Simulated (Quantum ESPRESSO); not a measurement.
# BaZrO3 (Pm-3m): zone-centre phonons

Aim: the zone-centre modes of BaZrO3 (Pm-3m).

Method: DFT LDA, scalar-relativistic, plane waves, PseudoDojo norm-conserving pseudopotentials, in Quantum ESPRESSO 7.5.

### Step 1. The structure

The structure is cubic, space group Pm-3m (No. 221). Conventional cell: a = 4.191 Å, b = 4.191 Å, c = 4.191 Å, α = 90.00°, β = 90.00°, γ = 90.00°. Ba has 12 O at 2.96 Å nearest. Zr has 6 O at 2.10 Å nearest. Nearest to O lie 2 Zr at 2.10 Å and 4 Ba at 2.96 Å. Farther neighbours and most contacts between anions are not listed.

### Step 2. A probe with smearing

Before anything dear is run, a loose run with smearing shows whether this is a metal and how far the cell is from rest.

File probe.in:

```
&CONTROL
  calculation = 'scf'
  prefix      = 'x'
  outdir      = './tmp'
  pseudo_dir  = './pseudo'
  tprnfor     = .true.
  tstress     = .true.
  verbosity   = 'high'
/
&SYSTEM
  ibrav       = 1
  celldm(1)   = 7.9204847
  nat         = 5
  ntyp        = 3
  ecutwfc     = 92.0
  occupations = 'smearing'
  smearing    = 'gaussian'
  degauss     = 0.01
/
&ELECTRONS
  conv_thr         = 1.0d-07
  mixing_beta      = 0.7
  electron_maxstep = 100
/
ATOMIC_SPECIES
 Ba    137.3270  Ba.upf
 Zr     91.2240  Zr.upf
 O      15.9990  O.upf
ATOMIC_POSITIONS crystal
 Ba     0.000000000   0.000000000   0.000000000
 Zr     0.500000000   0.500000000   0.500000000
 O      0.000000000   0.500000000   0.500000000
 O      0.500000000   0.000000000   0.500000000
 O      0.500000000   0.500000000   0.000000000
K_POINTS automatic
 4 4 4 0 0 0
```

Launch:

```
$ OMP_NUM_THREADS=1 mpirun -n 4 pw.x -nk 4 -in probe.in > probe.out
```

Log:

```text
[banners, grids, parts of the stress and lines that vanish by symmetry left out]
Program PWSCF v.7.5
     bravais-lattice index     =            1
     lattice parameter (alat)  =       7.9205  a.u.
[...]
kinetic-energy cutoff     =      92.0000  Ry
     charge density cutoff     =     368.0000  Ry
     scf convergence threshold =      1.0E-07
[...]
Exchange-correlation= SLA  PW   NOGX NOGC
                           (   1   4   0   0   0   0   0)
[...]
48 Sym. Ops., with inversion, found
[...]
(     0          1          0      )
                  (     0          0          1      )
[...]
(  0.0000000  1.0000000  0.0000000 )
                  (  0.0000000  0.0000000  1.0000000 )
[...]
(     0         -1          0      )
                  (     0          0          1      )
[...]
( -1.0000000  0.0000000  0.0000000 )
                  (  0.0000000  1.0000000  0.0000000 )
[...]
number of k points=    10  Gaussian smearing, width (Ry)=  0.0100
[...]
End of self-consistent calculation
[...]
the Fermi energy is    11.0385 ev
!    total energy              =    -257.52451143 Ry
[...]
convergence has been achieved in   9 iterations
[...]
atom    1 type  1   force =     0.00000000    0.00000000    0.00000000
     atom    2 type  2   force =     0.00000000    0.00000000    0.00000000
     atom    3 type  3   force =     0.00000000    0.00000000    0.00000000
     atom    4 type  3   force =     0.00000000    0.00000000    0.00000000
     atom    5 type  3   force =     0.00000000    0.00000000    0.00000000
[...]
Total force =     0.000000     Total SCF correction =     0.000000
[...]
total   stress  (Ry/bohr**3)                   (kbar)     P=      -48.95
[...]
XML data file, charge density, pseudopotentials, collected wavefunctions

   JOB DONE.
```

It took 4.4 s on 4 MPI ranks of AMD EPYC 9B45 (Zen 5), shared host; 17 s of CPU time.

Numbers from this step:

```
volume per atom   : 14.73 Å³
pressure          : -4.895 GPa
gap on the k-mesh : 3.105 eV
```

A gap of 3.1 eV opens on this mesh, so the crystal is taken as an insulator; the start stands at -4.9 GPa.

### Step 3. Relaxing the cell and atoms

The relaxation runs at a cutoff a fifth above that of the response, since stress converges more slowly with the basis than frequencies do. Forces and stress are brought to rest with tight thresholds.

File relax.in:

```
&CONTROL
  calculation   = 'vc-relax'
  prefix        = 'x'
  outdir        = './tmp'
  pseudo_dir    = './pseudo'
  tprnfor       = .true.
  tstress       = .true.
  forc_conv_thr = 2.0d-05
  etot_conv_thr = 1.0d-07
  nstep         = 40
/
&SYSTEM
  ibrav       = 1
  celldm(1)   = 7.9204847
  nat         = 5
  ntyp        = 3
  ecutwfc     = 110
  occupations = 'fixed'
  nbnd        = 22
/
&ELECTRONS
  conv_thr         = 1.0d-11
  mixing_beta      = 0.7
  electron_maxstep = 100
/
&IONS
/
&CELL
  press_conv_thr = 0.2
/
ATOMIC_SPECIES
 Ba    137.3270  Ba.upf
 Zr     91.2240  Zr.upf
 O      15.9990  O.upf
ATOMIC_POSITIONS crystal
 Ba     0.000000000   0.000000000   0.000000000
 Zr     0.500000000   0.500000000   0.500000000
 O      0.000000000   0.500000000   0.500000000
 O      0.500000000   0.000000000   0.500000000
 O      0.500000000   0.500000000   0.000000000
K_POINTS automatic
 6 6 6 0 0 0
```

Launch:

```
$ OMP_NUM_THREADS=1 mpirun -n 4 pw.x -nk 4 -in relax.in > relax.out
```

Log:

```text
[banners, grids, parts of the stress and lines that vanish by symmetry left out]
[banner, memory and clock lines left out]
Program PWSCF v.7.5

[...]
kinetic-energy cutoff     =     110.0000  Ry
     charge density cutoff     =     440.0000  Ry
     scf convergence threshold =      1.0E-11
[...]
energy convergence thresh.=      1.0E-07
     force convergence thresh. =      2.0E-05
     press convergence thresh. =      2.0E-01
     Exchange-correlation= SLA  PW   NOGX NOGC
                           (   1   4   0   0   0   0   0)
[...]
48 Sym. Ops., with inversion, found
[...]
number of k points=    20
[...]
End of self-consistent calculation
[...]
highest occupied, lowest unoccupied level (ev):     9.5476   12.6578
!    total energy              =    -257.52527945 Ry
[...]
convergence has been achieved in  15 iterations
[...]
atom    1 type  1   force =     0.00000000    0.00000000    0.00000000
     atom    2 type  2   force =     0.00000000    0.00000000    0.00000000
     atom    3 type  3   force =     0.00000000    0.00000000    0.00000000
     atom    4 type  3   force =     0.00000000    0.00000000    0.00000000
     atom    5 type  3   force =     0.00000000    0.00000000    0.00000000
     Total force =     0.000000     Total SCF correction =     0.000000
[...]
total   stress  (Ry/bohr**3)                   (kbar)     P=      -49.10
[...]
number of bfgs steps    =   0
[...]
CELL_PARAMETERS (alat=  7.92048470)
[...]
ATOMIC_POSITIONS (crystal)
Ba               0.0000000000        0.0000000000        0.0000000000
Zr               0.5000000000        0.5000000000        0.5000000000
O                0.0000000000        0.5000000000        0.5000000000
O                0.5000000000        0.0000000000        0.5000000000
[...]
New effective cutoffs (rho, wfc):  447.31  111.85
[...]
End of self-consistent calculation
[...]
highest occupied, lowest unoccupied level (ev):     9.8859   13.0488
!    total energy              =    -257.52772950 Ry
[...]
convergence has been achieved in   9 iterations
[...]
atom    1 type  1   force =     0.00000000    0.00000000    0.00000000
     atom    2 type  2   force =     0.00000000    0.00000000    0.00000000
     atom    3 type  3   force =     0.00000000    0.00000000    0.00000000
     atom    4 type  3   force =     0.00000000    0.00000000    0.00000000
     atom    5 type  3   force =     0.00000000    0.00000000    0.00000000
     Total force =     0.000000     Total SCF correction =     0.000000
[...]
total   stress  (Ry/bohr**3)                   (kbar)     P=       -8.39
[...]
number of bfgs steps    =   1
[...]
CELL_PARAMETERS (alat=  7.92048470)
[...]
ATOMIC_POSITIONS (crystal)
[...]
New effective cutoffs (rho, wfc):  448.84  112.23
[...]
End of self-consistent calculation
[...]
highest occupied, lowest unoccupied level (ev):     9.9556   13.1290
!    total energy              =    -257.52779641 Ry
[...]
convergence has been achieved in  10 iterations
[...]
atom    1 type  1   force =     0.00000000    0.00000000    0.00000000
     atom    2 type  2   force =     0.00000000    0.00000000    0.00000000
     atom    3 type  3   force =     0.00000000    0.00000000    0.00000000
     atom    4 type  3   force =     0.00000000    0.00000000    0.00000000
[...]
Total force =     0.000000     Total SCF correction =     0.000000
[...]
total   stress  (Ry/bohr**3)                   (kbar)     P=        0.45
[...]
number of bfgs steps    =   2
[...]
CELL_PARAMETERS (alat=  7.92048470)
[...]
ATOMIC_POSITIONS (crystal)
[...]
New effective cutoffs (rho, wfc):  448.76  112.21
[...]
End of self-consistent calculation
[...]
highest occupied, lowest unoccupied level (ev):     9.9520   13.1249
!    total energy              =    -257.52779659 Ry
[...]
convergence has been achieved in   6 iterations
[...]
Total force =     0.000000     Total SCF correction =     0.000000
[...]
total   stress  (Ry/bohr**3)                   (kbar)     P=       -0.00
[...]
number of bfgs steps    =   3
[...]
small trust_radius: resetting bfgs history
[...]
CELL_PARAMETERS (alat=  7.92048470)
[...]
ATOMIC_POSITIONS (crystal)
[...]
New effective cutoffs (rho, wfc):  448.76  112.21
[...]
End of self-consistent calculation
[...]
highest occupied, lowest unoccupied level (ev):     9.9521   13.1250
!    total energy              =    -257.52779659 Ry
[...]
convergence has been achieved in   3 iterations
[...]
atom    3 type  3   force =     0.00000000    0.00000000    0.00000000
     atom    4 type  3   force =     0.00000000    0.00000000    0.00000000
     atom    5 type  3   force =     0.00000000    0.00000000    0.00000000
     Total force =     0.000000     Total SCF correction =     0.000000
[...]
total   stress  (Ry/bohr**3)                   (kbar)     P=       -0.00
[...]
bfgs converged in   5 scf cycles and   4 bfgs steps
[...]
End of BFGS Geometry Optimization
     Final enthalpy           =    -257.5277965942 Ry
     File ./tmp/x.bfgs deleted, as requested
[...]
CELL_PARAMETERS (alat=  7.92048470)
[...]
ATOMIC_POSITIONS (crystal)
[...]
O                0.5000000000        0.0000000000        0.5000000000
O                0.5000000000        0.5000000000        0.0000000000
[...]
Final scf calculation at the relaxed structure.
[...]
kinetic-energy cutoff     =     110.0000  Ry
     charge density cutoff     =     440.0000  Ry
     scf convergence threshold =      1.0E-13
[...]
press convergence thresh. =      2.0E-01
     Exchange-correlation= SLA  PW   NOGX NOGC
                           (   1   4   0   0   0   0   0)
[...]
48 Sym. Ops., with inversion, found
[...]
number of k points=    20
[...]
End of self-consistent calculation
[...]
highest occupied, lowest unoccupied level (ev):     9.9521   13.1250
!    total energy              =    -257.52779351 Ry
[...]
convergence has been achieved in  20 iterations
[...]
atom    1 type  1   force =     0.00000000    0.00000000    0.00000000
     atom    2 type  2   force =     0.00000000    0.00000000    0.00000000
     atom    3 type  3   force =     0.00000000    0.00000000    0.00000000
     atom    4 type  3   force =     0.00000000    0.00000000    0.00000000
     atom    5 type  3   force =     0.00000000    0.00000000    0.00000000
     Total force =     0.000000     Total SCF correction =     0.000000
[...]
total   stress  (Ry/bohr**3)                   (kbar)     P=       -0.00
[...]
XML data file, charge density, pseudopotentials, collected wavefunctions
```

Run time: 46 s. Hardware: 4 MPI ranks; 3 min of CPU time.

Step by step:

| step | energy less that of the first step (eV) | largest force (eV/Å) | pressure (GPa) | volume (Å³) |
| --- | --- | --- | --- | --- |
| 1 | 0.0000 | 0.0000 | -4.91 | 73.63 |
| 2 | -0.0333 | 0.0000 | -0.84 | 71.80 |
| 3 | -0.0342 | 0.0000 | 0.04 | 71.44 |
| 4 | -0.0342 | 0.0000 | 0.00 | 71.46 |
| 5 | -0.0342 | 0.0000 | 0.00 | 71.46 |
| 6 | -0.0342 | 0.0000 | 0.00 | 71.46 |

| conventional cell, symmetrised | before | after | change |
| --- | --- | --- | --- |
| a (Å) | 4.191 | 4.150 | -1.0 % |
| b (Å) | 4.191 | 4.150 | -1.0 % |
| c (Å) | 4.191 | 4.150 | -1.0 % |
| volume (Å³/atom) | 14.73 | 14.29 | -3.0 % |

Final coordinates:

```xyz
5
Lattice="4.1497 0.0000 0.0000 0.0000 4.1497 0.0000 0.0000 0.0000 4.1497" Properties=species:S:1:pos:R:3 pbc="T T T"
Ba    0.0000    0.0000    0.0000
Zr    2.0748    2.0748    2.0748
O     0.0000    2.0748    2.0748
O     2.0748    0.0000    2.0748
O     2.0748    2.0748    0.0000
```

The last row of the table of steps is pw.x's closing run on a basis chosen anew for the final cell, so its energy can jump.

Read from the output:

| Property | Result |
| --- | --- |
| volume per atom | 14.29 Å³ |
| pressure | 0 GPa |
| gap on the k-mesh | 3.173 eV |

The volume changes by -3.0 % from the cell with which this run began.

### Step 4. Self-consistent run for the response

The response is built on this ground state, so it is converged far tighter than an energy would need. With a gap, occupations are fixed, which also allows the response to an electric field.

File scf.in:

```
&CONTROL
  calculation = 'scf'
  prefix      = 'x'
  outdir      = './tmp'
  pseudo_dir  = './pseudo'
  tprnfor     = .true.
  tstress     = .true.
/
&SYSTEM
  ibrav       = 1
  celldm(1)   = 7.84170803
  nat         = 5
  ntyp        = 3
  ecutwfc     = 92.0
  occupations = 'fixed'
  nbnd        = 22
/
&ELECTRONS
  conv_thr         = 1.0d-12
  mixing_beta      = 0.7
  electron_maxstep = 100
/
ATOMIC_SPECIES
 Ba    137.3270  Ba.upf
 Zr     91.2240  Zr.upf
 O      15.9990  O.upf
ATOMIC_POSITIONS crystal
 Ba     0.000000000   0.000000000   0.000000000
 Zr     0.500000000   0.500000000   0.500000000
 O      0.000000000   0.500000000   0.500000000
 O      0.500000000   0.000000000   0.500000000
 O      0.500000000   0.500000000   0.000000000
K_POINTS automatic
 6 6 6 0 0 0
```

Launch:

```
$ OMP_NUM_THREADS=1 mpirun -n 4 pw.x -nk 4 -in scf.in > scf.out
```

Log:

```text
[banners, grids, parts of the stress and lines that vanish by symmetry left out]
[banner, memory and clock lines left out]
Program PWSCF v.7.5

[...]
kinetic-energy cutoff     =      92.0000  Ry
     charge density cutoff     =     368.0000  Ry
     scf convergence threshold =      1.0E-12
[...]
Exchange-correlation= SLA  PW   NOGX NOGC
                           (   1   4   0   0   0   0   0)
[...]
48 Sym. Ops., with inversion, found
[...]
number of k points=    20
[...]
End of self-consistent calculation
[...]
highest occupied, lowest unoccupied level (ev):     9.9521   13.1250
!    total energy              =    -257.52776324 Ry
[...]
convergence has been achieved in  16 iterations
[...]
atom    1 type  1   force =     0.00000000    0.00000000    0.00000000
     atom    2 type  2   force =     0.00000000    0.00000000    0.00000000
     atom    3 type  3   force =     0.00000000    0.00000000    0.00000000
     atom    4 type  3   force =     0.00000000    0.00000000    0.00000000
     atom    5 type  3   force =     0.00000000    0.00000000    0.00000000
     Total force =     0.000000     Total SCF correction =     0.000000
[...]
total   stress  (Ry/bohr**3)                   (kbar)     P=        0.01
[...]
XML data file, charge density, pseudopotentials, collected wavefunctions
```

Run time: 9.8 s. Hardware: 4 MPI ranks.

Numbers from this step:

| Item | Value |
| --- | --- |
| pressure | 0.001 GPa |

The cell stands at 0.001 GPa, close enough for phonons.

(Part 1 of 4 ends here.)

[Host names and launcher messages were left out of these logs when they were recorded.]

[Logs are printed without paths, hosts, clocks, repeated set-up lines and the standing remarks that a program may print on its own settings, such as how far it seeks lower states.]

[Hosts, paths, dates, database ids (printed as entryN), source tags and the programs' standing remarks are cut or masked in the printed files.]
